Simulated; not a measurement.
**Li2TaNbO4 (built on the sites of a database entry of LiNbO2): relaxing the cell for a phonon run**

Wanted: the relaxed cell of Li2TaNbO4 (built on the sites of a database entry of LiNbO2).

Method: DFT LDA, scalar-relativistic, plane waves, PAW.

The structure was built from a prototype and need not be the compound's stable phase.

**1. The structure**

The structure is hexagonal, space group P-6m2 (No. 187). Conventional cell: a = 2.948 Å, b = 2.948 Å, c = 10.557 Å, α = 90.00°, β = 90.00°, γ = 120.00°. Li has 6 O at 2.18 Å nearest. Nearest to Nb lie 6 O at 2.13 Å. Nearest to Ta lie 6 O at 2.13 Å. Nearest to O lie 3 Ta at 2.13 Å and 3 Li at 2.18 Å. Nearest to O lie 3 Nb at 2.13 Å and 3 Li at 2.18 Å. Farther neighbours and most contacts between anions are not listed.

**2. A coarse first look**

First a cheap look: the gap decides the mesh and the occupations, the pressure tells how far the cell has to move.

File input.yaml:

```yaml
crystal:
  lattice:
    - [2.94825, 0.0, 0.0]
    - [-1.47413, 2.55326, 0.0]
    - [0.0, 0.0, 10.55659]
  atoms:
    - { symbol: Li, position: [0.0, 0.0, 0.0] }
    - { symbol: Li, position: [0.0, 0.0, 0.5] }
    - { symbol: Nb, position: [0.3333333333, 0.6666666667, 0.75] }
    - { symbol: Ta, position: [0.6666666667, 0.3333333333, 0.25] }
    - { symbol: O, position: [0.3333333333, 0.6666666667, 0.1285] }
    - { symbol: O, position: [0.6666666667, 0.3333333333, 0.6285] }
    - { symbol: O, position: [0.3333333333, 0.6666666667, 0.3715] }
    - { symbol: O, position: [0.6666666667, 0.3333333333, 0.8715] }
kpoints:
  mp_grid: { grid: [9, 9, 2] }
hamiltonian:
  xc: lda
scf:
  occupations: { method: gaussian, width: 0.1 }
output:
  forces: true
  stress: true
  eigenvalues: true
```

Started as:

```
dft run input.yaml --threads 8 --pin off --max-ram 14336MiB --backend cpu --events-out ev --progress --plain --runs-dir out
```

Numbers of over 12 decimals in the logs are rounded to 6 here.

Output:

```text
Engine: dft, aarch64-unknown-linux-gnu
Pseudopotentials: kind: paw
Pseudopotential: Li, paw, valence charge 3, recommended cutoff 420 eV (normal), Li.paw
Pseudopotential: Nb, paw, valence charge 13, recommended cutoff 420 eV (normal), Nb.paw
Pseudopotential: Ta, paw, valence charge 13, recommended cutoff 420 eV (normal), Ta.paw
[...]
k-point 0: bands = [... 24 lower, 8.3022, 9.1020, 12.8010, 13.3708, 14.7065, 14.7065, 14.8046, 15.3127, ... 3 higher]
  k-point 1: bands = [... 24 lower, 8.3868, 8.4134, 12.9643, 13.3055, 14.7089, 14.7089, 14.7885, 15.3101, ... 3 higher]
  k-point 2: bands = [... 24 lower, 8.4720, 9.1786, 12.5773, 12.9423, 14.8123, 14.8144, 15.4188, 15.4539, ... 3 higher]
  k-point 23: bands = [... 24 lower, 8.0910, 8.1183, 12.2209, 12.6074, 14.6604, 15.3485, 16.8118, 16.9485, ... 3 higher]
[key lines of the parts left out:]
SCF converged after 8 iterations
Free energy (F): -16759.467387 eV
Fermi energy:    14.008202 eV
P = ⅓ Tr σ = -11.6902 GPa (-116.902 kbar)
```

It took 1.4 s on 8 threads of Arm Neoverse V2, shared host; peak memory 0.42 GiB; 6.4 s of CPU time.

A gap read on the k-mesh alone can miss the band edges.

This step gave:

```
pressure           : -11.69 GPa
gap on the k-mesh  : 1.283 eV
volume per atom    : 9.933 Å³
direct gap on mesh : 1.336 eV
```

The coarse mesh shows a gap of 1.28 eV and a pressure of -11.7 GPa.

**3. Rough relaxation**

The start is far from rest, so a relaxation with loose tolerances brings it close first.

input.yaml, as its differences from that of step 2:

```diff
@@ -24 +24,6 @@
   eigenvalues: true
+relax:
+  adjacent_minimum: "off"
+  f_tol: 0.05
+  max_steps: 80
+  cell: { stress_tol: 0.5 }
```

Output:

```text
[...]
Crystal: 8 atoms, lattice volume = 79.466 Å³
Basis set: ecut = 420 eV, 1535 PW (Γ)
Bands: 36, of which v1, the nominal top of the filled ones, is band 28 counted from 1 (27 counted from 0)
Symmetry: 12 space group operations
[...]
k-points: 24 of 162 (time reversal used)
[...]
atoms:
    - { symbol: Li, position: [0, 0, -0.000448668] }
    - { symbol: Li, position: [0, 0, 0.500449] }
    - { symbol: Nb, position: [0.333333, 0.666667, 0.75] }
    - { symbol: Ta, position: [0.666667, 0.333333, 0.25] }
    - { symbol: O, position: [0.333333, 0.666667, 0.121560] }
    - { symbol: O, position: [0.666667, 0.333333, 0.622380] }
    - { symbol: O, position: [0.333333, 0.666667, 0.378440] }
    - { symbol: O, position: [0.666667, 0.333333, 0.877620] }
[key lines of the parts left out:]
SCF converged after 7 iterations
Free energy (F): -16759.780990 eV
Fermi energy:    15.114930 eV
P = ⅓ Tr σ = -0.0626 GPa (-0.626 kbar)
```

Run time: 7.7 s. Hardware: 8 threads; peak memory 0.47 GiB; 52 s of CPU time.

The steps of the relaxation:

```csv
step,energy less that of the first step (eV),largest force component (eV/Å),pressure (GPa),volume (Å³)
1,0.0000,0.4785,-11.69,79.47
2,-0.0988,0.1209,3.31,73.47
3,-0.3195,0.1009,-1.54,74.20
4,-0.3343,0.0520,-0.30,73.38
5,-0.3363,0.0105,0.07,73.13
6*,-0.3133,0.0109,-0.47,73.13
7,-0.3148,0.0059,-0.05,72.92
8*,-0.3136,0.0060,-0.06,72.92
```

Relaxation steps marked * repeat the geometry before them on a plane-wave basis chosen anew for their cell, so energy and pressure can jump there.

The run keeps the 12 symmetry operations that it works with, so distortions that break them were not tested.

```csv
"conventional cell, symmetrised",before,after,change
a (Å),2.948,2.866,-2.8 %
b (Å),2.948,2.866,-2.8 %
c (Å),10.557,10.249,-2.9 %
volume (Å³/atom),9.93,9.11,-8.2 %
```

The atoms that moved most (Å, as changes of fractional coordinates times the final cell):

```csv
atom,dx,dy,dz,length
O5,0.000,0.000,-0.071,0.071
O7,0.000,0.000,0.071,0.071
O6,0.000,0.000,-0.063,0.063
O8,0.000,0.000,0.063,0.063
```

Final coordinates:

```cif
data_structure
_symmetry_space_group_name_H-M 'P 1'
_symmetry_Int_Tables_number 1
_cell_length_a 2.8662
_cell_length_b 2.8662
_cell_length_c 10.2495
_cell_angle_alpha 90.000
_cell_angle_beta 90.000
_cell_angle_gamma 120.000
_cell_volume 72.92
loop_
_atom_site_label
_atom_site_type_symbol
_atom_site_fract_x
_atom_site_fract_y
_atom_site_fract_z
_atom_site_occupancy
Li1 Li 0.00000 0.00000 0.99955 1
Li2 Li 0.00000 0.00000 0.50045 1
Nb3 Nb 0.33333 0.66667 0.75000 1
Ta4 Ta 0.66667 0.33333 0.25000 1
O5 O 0.33333 0.66667 0.12156 1
O6 O 0.66667 0.33333 0.62238 1
O7 O 0.33333 0.66667 0.37844 1
O8 O 0.66667 0.33333 0.87762 1
```

This step gave:

```yaml
pressure: -0.06261 GPa
gap_on_the_k_mesh: 1.551 eV
volume_per_atom: 9.115 Å³
direct_gap_on_mesh: 1.551 eV
```

In this step the volume went from 9.93 to 9.11 Å³/atom.

**4. Bringing the structure to rest**

Harmonic phonons are second derivatives at a point where the forces vanish, and they are wanted at zero stress, so atoms and cell are relaxed first.

File input.yaml:

```yaml
crystal:
  lattice:
    - [2.8661995432, 2.8064e-06, 0.0]
    - [-1.433102202, 2.4822002135, 0.0]
    - [0.0, 0.0, 10.2494788536]
  atoms:
    - { symbol: Li, position: [0.0, 0.0, -0.0004486682] }
    - { symbol: Li, position: [0.0, 0.0, 0.5004486682] }
    - { symbol: Nb, position: [0.3333333333, 0.6666666667, 0.75] }
    - { symbol: Ta, position: [0.6666666667, 0.3333333333, 0.25] }
    - { symbol: O, position: [0.3333333333, 0.6666666667, 0.12156022] }
    - { symbol: O, position: [0.6666666667, 0.3333333333, 0.6223801952] }
    - { symbol: O, position: [0.3333333333, 0.6666666667, 0.37843978] }
    - { symbol: O, position: [0.6666666667, 0.3333333333, 0.8776198048] }
kpoints:
  mp_grid: { grid: [9, 9, 4] }
hamiltonian:
  xc: lda
scf:
  occupations: { method: gaussian, width: 0.02 }
output:
  forces: true
  stress: true
  eigenvalues: true
relax:
  adjacent_minimum: "off"
  f_tol: 0.005
  max_steps: 80
  cell: { stress_tol: 0.05 }
```

Output:

```text
[...]
Crystal: 8 atoms, lattice volume = 72.920 Å³
Basis set: ecut = 420 eV, 1439 PW (Γ)
Bands: 36, of which v1, the nominal top of the filled ones, is band 28 counted from 1 (27 counted from 0)
Symmetry: 12 space group operations
[...]
k-points: 36 of 324 (time reversal used)
[...]
SCF iter   1: F=—  HF=-16759.879376 eV  |F-HF|=—  |Δ(HF+E_count)|=         —  Δρ=2.39e-2  dr2=3.76e-1  ethr=1.77e-3  ⟨swp⟩=6.2  Hψ=5836  notcnv=0  defer=1
[...]
SCF iter   8: F=-16759.781101 eV  HF=-16759.781101 eV  |F-HF|=6.77e-10  |Δ(HF+E_count)|=   6.00e-8  Δρ=2.32e-6  dr2=3.44e-9  ethr=1.79e-10  ⟨swp⟩=9.3  Hψ=4943  notcnv=0
SCF 1 converged in 8 iterations: F = -16759.781101 eV  dr2 = 3.44e-9
[...]
relax step   1: F+E_penalty+E_count = -16759.78110099 eV  Δ(F+E_penalty+E_count) = +0.000e0 eV  max|allowed force component| = 5.857e-3 eV/Å  Δτ_max = 0.0000 Å  P = -0.063 GPa  Ω = 72.920 Å³  (8 SCF iters, dr2 threshold 1.00e-7 eV, accepted)
Crystal: 8 atoms, lattice volume = 72.907 Å³
[...]
SCF iter   6: F=-16759.781177 eV  HF=-16759.781177 eV  |F-HF|=1.46e-11  |Δ(HF+E_count)|=  2.91e-11  Δρ=1.11e-7  dr2=1.18e-11  ethr=1.00e-12  ⟨swp⟩=1.8  Hψ=2860  notcnv=0
SCF 2 converged in 6 iterations: F = -16759.781177 eV  dr2 = 1.18e-11
[...]
relax step   2: F+E_penalty+E_count = -16759.78117670 eV  Δ(F+E_penalty+E_count) = -7.571e-5 eV  max|allowed force component| = 1.622e-3 eV/Å  Δτ_max = 0.0001 Å  P = -0.011 GPa  Ω = 72.907 Å³  energy of the carried Pulay correction = +7.143e-5 eV  (6 SCF iters, dr2 threshold 2.64e-8 eV, accepted)
[...]
SCF iter   7: F=-16759.781074 eV  HF=-16759.781074 eV  |F-HF|=7.28e-12  |Δ(HF+E_count)|=  3.64e-12  Δρ=1.16e-9  dr2=1.36e-15  ethr=1.00e-12  ⟨swp⟩=1.1  Hψ=2739  notcnv=0
SCF 3 converged in 7 iterations: F = -16759.781074 eV  dr2 = 1.36e-15
relax step   3: F+E_penalty+E_count = -16759.78107393 eV  Δ(F+E_penalty+E_count) = +1.028e-4 eV  max|allowed force component| = 1.642e-3 eV/Å  Δτ_max = 0.0000 Å  P = -0.013 GPa  Ω = 72.907 Å³  stress off target by 4.67e-2 GPa  SCF on the basis re-selected at this cell (its energy is not comparable with the rows above)  (7 SCF iters)
[...]
SCF converged after 7 iterations
Free energy (F): -16759.781074 eV
[...]
Internal energy: -16759.781074 eV  (E = F + TS)
E sigma→0 (E₀):  -16759.781074 eV
Fermi energy:    15.124163 eV
[...]
--- Forces (eV/Å), atoms counted from 1 ---
  atom   1  Li     0.00000000    -0.00000000    -0.00011925
  atom   2  Li     0.00000000    -0.00000000     0.00011925
  atom   3  Nb    -0.00000000     0.00000000    -0.00000000
  atom   4  Ta     0.00000000     0.00000000     0.00000000
  atom   5  O      0.00000000    -0.00000000    -0.00164230
  atom   6  O     -0.00000000     0.00000000    -0.00158485
  atom   7  O      0.00000000    -0.00000000     0.00164230
  atom   8  O     -0.00000000     0.00000000     0.00158485
  max |Σ_I F_I| component: 1.48e-16 eV/Å
--- Stress (GPa, compression-positive) ---
       -0.042614       0.000000      -0.000000
        0.000000      -0.042614       0.000000
       -0.000000       0.000000       0.046739
  P = ⅓ Tr σ = -0.0128 GPa (-0.128 kbar)
--- Band table (eV; the first three rows and the last of 36) ---
  k-point 0: bands = [... 24 lower, 9.6756, 10.3925, 13.7810, 14.3490, 15.8995, 15.8995, 16.4441, 16.4441, ... 4 higher]
  k-point 1: bands = [... 24 lower, 9.6640, 10.1518, 13.8756, 14.3109, 15.9020, 15.9020, 16.4415, 16.4415, ... 4 higher]
  k-point 2: bands = [... 24 lower, 9.6470, 9.6470, 13.9908, 14.2487, 15.9047, 15.9047, 16.4390, 16.4390, ... 4 higher]
  k-point 35: bands = [... 24 lower, 9.1433, 9.1997, 13.5463, 13.9184, 16.3938, 17.1618, 18.3424, 18.5299, ... 4 higher]
--- Relaxed structure (2 steps of the walk, 2 accepted, 1 SCFs on fresh bases) ---
[...]
cell:  # Å, volume = 72.9070 Å³
    - [2.866290, 2.806480890760959e-6, 0]
    - [-1.433148, 2.482279, 0]
    - [0, 0, 10.247034]
  atoms:
    - { symbol: Li, position: [0, 0, -0.000448507] }
    - { symbol: Li, position: [0, 0, 0.500449] }
    - { symbol: Nb, position: [0.333333, 0.666667, 0.75] }
    - { symbol: Ta, position: [0.666667, 0.333333, 0.25] }
    - { symbol: O, position: [0.333333, 0.666667, 0.121571] }
    - { symbol: O, position: [0.666667, 0.333333, 0.622388] }
    - { symbol: O, position: [0.333333, 0.666667, 0.378429] }
    - { symbol: O, position: [0.666667, 0.333333, 0.877612] }
```

Wall time 4.5 s (8 threads); peak memory 0.49 GiB; 28 s of CPU time.

Little changed from the start: no atom moved by 0.005 Å and no cell edge by 0.1 %.

This step gave:

```
pressure           : -0.01283 GPa
gap on the k-mesh  : 1.550 eV
volume per atom    : 9.113 Å³
direct gap on mesh : 1.550 eV
```

In this step the volume went from 9.11 to 9.11 Å³/atom.

**5. Tight relaxation**

Phonons need a cell at rest on their own settings, so the relaxation is repeated with tight tolerances on forces and stress, using the mesh and the filling of the phonon run that follows.

File input.yaml:

```yaml
crystal:
  lattice:
    - [2.8662902321, 2.8065e-06, 0.0]
    - [-1.4331475466, 2.4822787524, 0.0]
    - [0.0, 0.0, 10.2470336928]
  atoms:
    - { symbol: Li, position: [0.0, 0.0, -0.0004485073] }
    - { symbol: Li, position: [0.0, 0.0, 0.5004485073] }
    - { symbol: Nb, position: [0.3333333333, 0.6666666667, 0.75] }
    - { symbol: Ta, position: [0.6666666667, 0.3333333333, 0.25] }
    - { symbol: O, position: [0.3333333333, 0.6666666667, 0.1215710655] }
    - { symbol: O, position: [0.6666666667, 0.3333333333, 0.6223878572] }
    - { symbol: O, position: [0.3333333333, 0.6666666667, 0.3784289345] }
    - { symbol: O, position: [0.6666666667, 0.3333333333, 0.8776121428] }
kpoints:
  mp_grid: { grid: [9, 9, 4] }
hamiltonian:
  xc: lda
scf:
  occupations: { method: fixed }
output:
  forces: true
  stress: true
  eigenvalues: true
relax:
  adjacent_minimum: "off"
  f_tol: 0.001
  max_steps: 60
  cell: { stress_tol: 0.01 }
```

Output:

```text
[...]
Crystal: 8 atoms, lattice volume = 72.907 Å³
Basis set: ecut = 420 eV, 1439 PW (Γ)
Bands: 36, of which v1, the nominal top of the filled ones, is band 28 counted from 1 (27 counted from 0)
Symmetry: 12 space group operations
[...]
k-points: 36 of 324 (time reversal used)
[...]
- [0, 0, 10.248295]
  atoms:
    - { symbol: Li, position: [0, 0, -0.000450435] }
    - { symbol: Li, position: [0, 0, 0.500450] }
    - { symbol: Nb, position: [0.333333, 0.666667, 0.750000] }
    - { symbol: Ta, position: [0.666667, 0.333333, 0.250000] }
    - { symbol: O, position: [0.333333, 0.666667, 0.121567] }
    - { symbol: O, position: [0.666667, 0.333333, 0.622385] }
    - { symbol: O, position: [0.333333, 0.666667, 0.378433] }
    - { symbol: O, position: [0.666667, 0.333333, 0.877615] }
[key lines of the parts left out:]
SCF converged after 5 iterations
Free energy (F): -16759.781141 eV
Fermi energy:    14.348014 eV
P = ⅓ Tr σ = 0.0025 GPa (0.025 kbar)
```

It took 7.3 s on 8 threads; peak memory 0.48 GiB; 51 s of CPU time.

Little changed from the start: no atom moved by 0.005 Å and no cell edge by 0.1 %.

Numbers from this step:

| Quantity | Value |
| --- | --- |
| pressure | 0.002473 GPa |
| gap on the k-mesh | 1.551 eV |
| direct gap on mesh | 1.551 eV |

The largest force component left is 0.45 meV/Å and the pressure is 0.002 GPa, within the tolerances set. The cell now holds 9.11 Å³/atom.

**6. Outcome**

| Quantity | Value |
| --- | --- |
| space group after relaxation (within 0.01 Å) | P-6m2 |
| lattice constant a | 2.866 Å |
| lattice constant b | 2.866 Å |
| lattice constant c | 10.248 Å |
| volume per atom | 9.11 Å³ |
| gap on the k-mesh | 1.55 eV |

In words: The largest force component left is 0.45 meV/Å and the pressure is 0.002 GPa, within the tolerances set. The cell now holds 9.11 Å³/atom. The relaxation keeps the symmetry of its start, so it says nothing on stability against lower symmetry. Spin-orbit coupling is left out, which can matter for the heavy elements here. The starting cell was built on a prototype and not taken from a measurement, so the phase need not exist.

[Logs are printed without paths, hosts, clocks, repeated set-up lines and the standing remarks that a program may print on its own settings, such as how far it seeks lower states.]

[Hosts, paths, dates, database ids (printed as entryN), source tags and the programs' standing remarks are cut or masked in the printed files.]
